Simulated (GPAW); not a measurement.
## STM contrast on 2H-WSTe monolayer

Aim: Tersoff-Hamann images of 2H-WSTe monolayer at several biases.

Program: GPAW 26.7.0. Level of theory: GPAW, PAW setups; layer in a repeated cell with vacuum, relaxation of atoms and in-plane cell, in the first sound run; inputs show where later runs differ. Results are calculated unless marked as measured.

## (1) The starting structure

The cell holds 3 atoms: 1 Te, 1 W and 1 S. Its edges and angles: a = 3.365 Å, b = 3.365 Å, c = 19.714 Å, α = 90.0°, β = 90.0°, γ = 120.0°. Vacuum lies along c.

As a file:

```cif
data_structure
_symmetry_space_group_name_H-M 'P 1'
_symmetry_Int_Tables_number 1
_cell_length_a 3.3650
_cell_length_b 3.3650
_cell_length_c 19.7137
_cell_angle_alpha 90.000
_cell_angle_beta 90.000
_cell_angle_gamma 120.000
_cell_volume 193.32
loop_
_atom_site_label
_atom_site_type_symbol
_atom_site_fract_x
_atom_site_fract_y
_atom_site_fract_z
_atom_site_occupancy
Te1 Te 0.33333 0.66667 0.40581 1
W2 W 0.00000 0.00000 0.51214 1
S3 S 0.33333 0.66667 0.59419 1
```

## (2) Relaxing the atoms

Forces are removed first; all later runs use this geometry.

Input file run.py:

```python
import json
import numpy as np
from ase import Atoms
from ase.filters import FrechetCellFilter
from ase.optimize import BFGS
from gpaw import GPAW, PW

slab = Atoms(
    ['Te', 'W', 'S'],
    positions=[
        [-0.00000, 1.94278, 8.00000],
        [0.00000, 0.00000, 10.09613],
        [-0.00000, 1.94278, 11.71365]],
    cell=[[3.365, 0.0, 0.0], [-1.6825, 2.91418, 0.0], [0.0, 0.0, 19.7137]],
    pbc=[True, True, True])

slab.calc = GPAW(mode=PW(600), xc='PBE', kpts={'size': (9, 9, 1), 'gamma': True},
                 occupations={'name': 'fermi-dirac', 'width': 0.05}, nbands='160%',
                 convergence={'density': 1e-05}, maxiter=200,
                 symmetry={'tolerance': 1e-3}, txt='slab.txt')
result = {}
# The in-plane cell is free; stress needs a cell that repeats along all three vectors
path = []
opt = BFGS(FrechetCellFilter(slab, mask=[1, 1, 0, 0, 0, 1]), maxstep=0.2)
opt.attach(lambda: path.append((slab.get_potential_energy(), slab.positions.tolist(), slab.get_forces().tolist())))
result['relaxed'] = bool(opt.run(fmax=0.02, steps=45))
result['path'] = path
result['cell'] = slab.cell.tolist()
print('in-plane lattice', slab.cell.cellpar().round(4)[[0, 1, 5]])
energy = slab.get_potential_energy()
fermi = slab.calc.get_fermi_level()
v = slab.calc.get_electrostatic_potential().mean((0, 1)) - fermi
n = slab.calc.get_pseudo_density().mean((0, 1))
L = slab.cell[2, 2]
z = np.arange(len(v)) * L / len(v)
low, high = slab.positions[:, 2].min(), slab.positions[:, 2].max()
below, above = np.interp([low - 5.8, high + 5.8], z, v)
slopes = [np.interp(x, z, np.gradient(v, z)) for x in (low - 5.8, high + 5.8)]
eps = np.array([[slab.calc.get_eigenvalues(k, s) for k in range(len(slab.calc.get_ibz_k_points()))]
                for s in range(slab.calc.get_number_of_spins())]) - fermi
top, bottom = eps[eps < 0].max(), eps[eps > 0].min()
dipole = slab.get_dipole_moment()[2]
print(f'energy {energy:.4f} eV, Fermi level {fermi:.4f} eV, dipole {dipole:.5f} e A')
print(f'potential 5.8 A off the faces, from the Fermi level: lower {below:.4f} eV, upper {above:.4f} eV')
print(f'slope of the potential there: lower {slopes[0]:.5f}, upper {slopes[1]:.5f} eV/A')
print(f'nearest levels on the mesh: {top:.4f} and {bottom:.4f} eV')
print('magnetic moment', round(slab.get_magnetic_moment(), 3))
result.update(energy=energy, fermi=fermi, dipole=dipole, below=below, above=above, slopes=slopes, edges=[top, bottom],
              z=z.tolist(), v=v.tolist(), n=n.tolist(), positions=slab.positions.tolist(),
              forces=slab.get_forces(apply_constraint=False).tolist(), moments=slab.get_magnetic_moments().tolist())
json.dump(result, open('result.json', 'w'))
```

Launch:

```sh
$ OMP_NUM_THREADS=1 OPENBLAS_NUM_THREADS=1 python run.py
```

Output:

```text
Step          Energy          fmax
BFGS:    0      -19.674556        2.097606
BFGS:    1      -19.804838        1.769778
BFGS:    2      -19.997771        0.697119
BFGS:    3      -20.016313        0.307733
BFGS:    4      -20.021045        0.274533
BFGS:    5      -20.035456        0.191414
BFGS:    6      -20.036249        0.111036
BFGS:    7      -20.036538        0.006126
in-plane lattice [  3.3621   3.3622 120.    ]
energy -20.0365 eV, Fermi level 0.0781 eV, dipole -0.10691 e A
potential 5.8 A off the faces, from the Fermi level: lower 4.1541 eV, upper 4.6263 eV
slope of the potential there: lower -0.09994, upper -0.10005 eV/A
nearest levels on the mesh: -0.6157 and 0.6419 eV
magnetic moment 0.0
```

It took 3.1 min on 1 thread of Arm Neoverse V2, shared host; peak memory 0.32 GiB.

This step gave:

```yaml
dipole_along_the_normal: -0.1069 e·Å
levels_nearest_the_fermi_level_on_the_mesh: -0.6157, 0.6419 eV from the Fermi level
```

Table of electrostatic potential energy of an electron (without an applied field's), less the Fermi level, planar mean by z:

z (Å), electrostatic potential energy of an electron (without an applied field's), less the Fermi level, planar mean (eV) and a bar from the least value:
```
      0.0        4.4 #############################
      0.5        4.3 #############################
      1.0        4.3 #############################
      1.5        4.2 #############################
      2.0        4.2 #############################
      2.5        4.1 #############################
      3.0        4.1 #############################
      3.5        4.0 #############################
      4.0        4.0 #############################
      4.5        3.9 #############################
      5.0        3.9 #############################
      5.5        3.8 #############################
      6.0        3.6 #############################
      6.5        3.1 ############################
      7.0        1.0 ##########################
      7.5       -6.5 #################
      8.0      -22.1 
      8.5      -17.6 #####
      9.0       -5.7 ##################
      9.5       -9.6 ##############
     10.0      -21.0 #
     10.5      -13.8 #########
     11.0       -7.4 ################
     11.5      -16.9 ######
     12.0       -5.6 ##################
     12.5        2.7 ###########################
     13.0        4.5 ##############################
     13.5        4.9 ##############################
     14.0        4.9 ##############################
     14.5        4.9 ##############################
     15.0        4.9 ##############################
     15.5        4.8 ##############################
     16.0        4.8 ##############################
     16.5        4.7 ##############################
     17.0        4.7 ##############################
     17.5        4.6 ##############################
     18.0        4.6 ##############################
     18.5        4.5 ##############################
     19.0        4.5 #############################
     19.5        4.4 #############################
```

Pseudo valence density, planar mean against z:

z (Å), pseudo valence density, planar mean (e/Å³) and a bar from the least value:
```
     0.00       0.00 
     0.53       0.00 
     1.06       0.00 
     1.58       0.00 
     2.11       0.00 
     2.64       0.00 
     3.17       0.00 
     3.70       0.00 
     4.22       0.00 
     4.75       0.00 
     5.28       0.00 
     5.81       0.00 
     6.34       0.02 
     6.86       0.08 ##
     7.39       0.26 ######
     7.92       0.22 #####
     8.45       0.28 ######
     8.98       0.39 #########
     9.50       0.52 ############
    10.03       1.35 ##############################
    10.56       0.68 ###############
    11.09       0.49 ###########
    11.62       0.36 ########
    12.14       0.29 ######
    12.67       0.08 ##
    13.20       0.01 
    13.73       0.00 
    14.26       0.00 
    14.79       0.00 
    15.31       0.00 
    15.84       0.00 
    16.37       0.00 
    16.90       0.00 
    17.43       0.00 
    17.95       0.00 
    18.48       0.00 
    19.01       0.00 
    19.54       0.00
```

The relaxation lowered the energy of the cell by 0.362 eV (energies extrapolated to zero smearing; the optimiser's log prints free energies). The largest force left on a free atom is 0.0061 eV/Å.

## (3) Plane waves, PBE

The work function is the vacuum plateau of the electrostatic potential less the Fermi level; a dipole layer lets the two faces have plateaus of their own.

This step: GPAW, PAW setups; slab in vacuum (GPAW 26.7.0).

The cell differs from the one that the last finished run ended in (c 19.714 → 19.391 Å).

Input file run.py:

```python
import json
import numpy as np
from ase import Atoms
from ase.dft.stm import STM
from gpaw import GPAW, PW

slab = Atoms(
    ['Te', 'W', 'S'],
    positions=[
        [-0.00000, 1.94113, 8.00000],
        [-0.00000, 0.00000, 9.90808],
        [-0.00000, 1.94113, 11.39144]],
    cell=[[3.36215, -0.0, 0.0], [-1.68107, 2.91171, 0.0], [0.0, 0.0, 19.3914]],
    pbc=[True, True, False])

slab.calc = GPAW(mode=PW(400), xc='PBE', kpts={'size': (9, 9, 1), 'gamma': True},
                 occupations={'name': 'fermi-dirac', 'width': 0.05}, nbands='160%',
                 convergence={'density': 1e-05}, maxiter=200,
                 poissonsolver={'dipolelayer': 'xy'},
                 symmetry={'tolerance': 1e-3}, txt='slab.txt')
result = {}
energy = slab.get_potential_energy()
fermi = slab.calc.get_fermi_level()
v = slab.calc.get_electrostatic_potential().mean((0, 1)) - fermi
n = slab.calc.get_pseudo_density().mean((0, 1))
L = slab.cell[2, 2]
z = np.arange(len(v)) * L / len(v)
low, high = slab.positions[:, 2].min(), slab.positions[:, 2].max()
below, above = np.interp([low - 5.8, high + 5.8], z, v)
slopes = [np.interp(x, z, np.gradient(v, z)) for x in (low - 5.8, high + 5.8)]
eps = np.array([[slab.calc.get_eigenvalues(k, s) for k in range(len(slab.calc.get_ibz_k_points()))]
                for s in range(slab.calc.get_number_of_spins())]) - fermi
top, bottom = eps[eps < 0].max(), eps[eps > 0].min()
dipole = slab.get_dipole_moment()[2]
print(f'energy {energy:.4f} eV, Fermi level {fermi:.4f} eV, dipole {dipole:.5f} e A')
print(f'potential 5.8 A off the faces, from the Fermi level: lower {below:.4f} eV, upper {above:.4f} eV')
print(f'slope of the potential there: lower {slopes[0]:.5f}, upper {slopes[1]:.5f} eV/A')
print(f'nearest levels on the mesh: {top:.4f} and {bottom:.4f} eV')
print('magnetic moment', round(slab.get_magnetic_moment(), 3))
result.update(energy=energy, fermi=fermi, dipole=dipole, below=below, above=above, slopes=slopes, edges=[top, bottom],
              z=z.tolist(), v=v.tolist(), n=n.tolist(), positions=slab.positions.tolist(),
              forces=slab.get_forces(apply_constraint=False).tolist(), moments=slab.get_magnetic_moments().tolist())

# Images need the states of the whole zone, up to time reversal
slab.calc = slab.calc.fixed_density(symmetry={'point_group': False}, txt='states.txt', nbands='250%',
                                    convergence={'bands': 'CBM+1.3'})
stm = STM(slab)
result['stm'] = []
for bias in [-1.0, 1.0]:
    height = high + 3.5
    current = stm.get_averaged_current(bias, height)
    x, y, h = stm.scan(bias, current)
    i, f = divmod(height / L * stm.ldos.shape[2], 1)
    I = abs((1 - f) * stm.ldos[:, :, int(i)] + f * stm.ldos[:, :, int(i) + 1])
    print(f'bias {bias} V: mean current at 3.5 A {current:.4e}, corrugation {np.ptp(h):.4f} A')
    result['stm'].append(dict(bias=bias, current=current, h=(h - high).tolist(), I=I.tolist()))
json.dump(result, open('result.json', 'w'))
```

Output:

```text
energy -19.9978 eV, Fermi level 0.1436 eV, dipole -0.07619 e A
potential 5.8 A off the faces, from the Fermi level: lower 3.7035 eV, upper 5.1071 eV
slope of the potential there: lower 0.00002, upper -0.00004 eV/A
nearest levels on the mesh: -0.6081 and 0.6374 eV
magnetic moment 0.0
bias -1.0 V: mean current at 3.5 A 1.0126e-05, corrugation 0.1416 A
bias 1.0 V: mean current at 3.5 A 4.7046e-06, corrugation 0.1845 A
```

The job ended after 55 s (1 thread; peak memory 0.32 GiB).

Numbers from this step:

* dipole along the normal: -0.07619 e·Å
* levels nearest the Fermi level on the mesh: -0.6081, 0.6374 eV from the Fermi level
* upper work function: 5.107 eV
* lower work function: 3.704 eV
* corrugation -1: 0.1416 Å
* corrugation 1: 0.1845 Å
* upper ionisation energy: 5.715 eV

Table of electrostatic potential energy of an electron (without an applied field's), less the Fermi level, planar mean by z:

z (Å), electrostatic potential energy of an electron (without an applied field's), less the Fermi level, planar mean (eV) and a bar from the least value:
```
      0.0        4.4 #############################
      0.5        3.7 #############################
      1.0        3.7 #############################
      1.5        3.7 #############################
      2.0        3.7 #############################
      2.5        3.7 #############################
      3.0        3.7 #############################
      3.5        3.7 #############################
      4.0        3.7 #############################
      4.5        3.7 #############################
      5.0        3.7 #############################
      5.5        3.6 ############################
      6.0        3.4 ############################
      6.5        2.6 ###########################
      7.0       -0.6 ########################
      7.5      -11.5 #############
      8.0      -24.1 
      8.5      -12.2 ############
      9.0       -5.3 ###################
      9.5      -14.0 ##########
     10.0      -20.9 ###
     10.5       -9.8 ###############
     11.0       -9.8 ###############
     11.5      -15.6 #########
     12.0       -1.5 #######################
     12.5        3.7 #############################
     13.0        4.8 ##############################
     13.5        5.0 ##############################
     14.0        5.1 ##############################
     14.5        5.1 ##############################
     15.0        5.1 ##############################
     15.5        5.1 ##############################
     16.0        5.1 ##############################
     16.5        5.1 ##############################
     17.0        5.1 ##############################
     17.5        5.1 ##############################
     18.0        5.1 ##############################
     18.5        5.1 ##############################
     19.0        5.1 ##############################
```

The pseudo valence density, planar mean by z:

z (Å), pseudo valence density, planar mean (e/Å³) and a bar:
```
        4       0.00 
        5       0.00 
        6       0.01 
        7       0.17 ####
        8       0.12 ###
        9       0.38 #########
       10       1.26 ##############################
       11       0.49 ############
       12       0.27 ######
       13       0.02 
       14       0.00 
       15       0.00
```

Tip height over the top atom over a1 and a2. Sample bias -1 V, constant current at the mean current 3.5 Å over the top atom.

Ten even steps from '0' (3.45 Å) to '9' (3.59 Å):
```
0012345665432100
0124577877542100
1246789987642100
2357899987532111
3478999987431111
3579999975321112
4689999864211112
4678887642111112
4577775421100112
3456543211000112
3344332110000112
2222211110001111
1111111111111111
0000111111111110
0000112222221100
0001233444332100
```
Columns: a1 from 0 to 0.938; rows upwards: a2 from 0 to 0.938.

[end of part 1 of 2]

[Logs are printed without paths, hosts, clocks, repeated set-up lines and the standing remarks that a program may print on its own settings, such as how far it seeks lower states.]

[Hosts, paths, dates, database ids (printed as entryN), source tags and the programs' standing remarks are cut or masked in the printed files.]
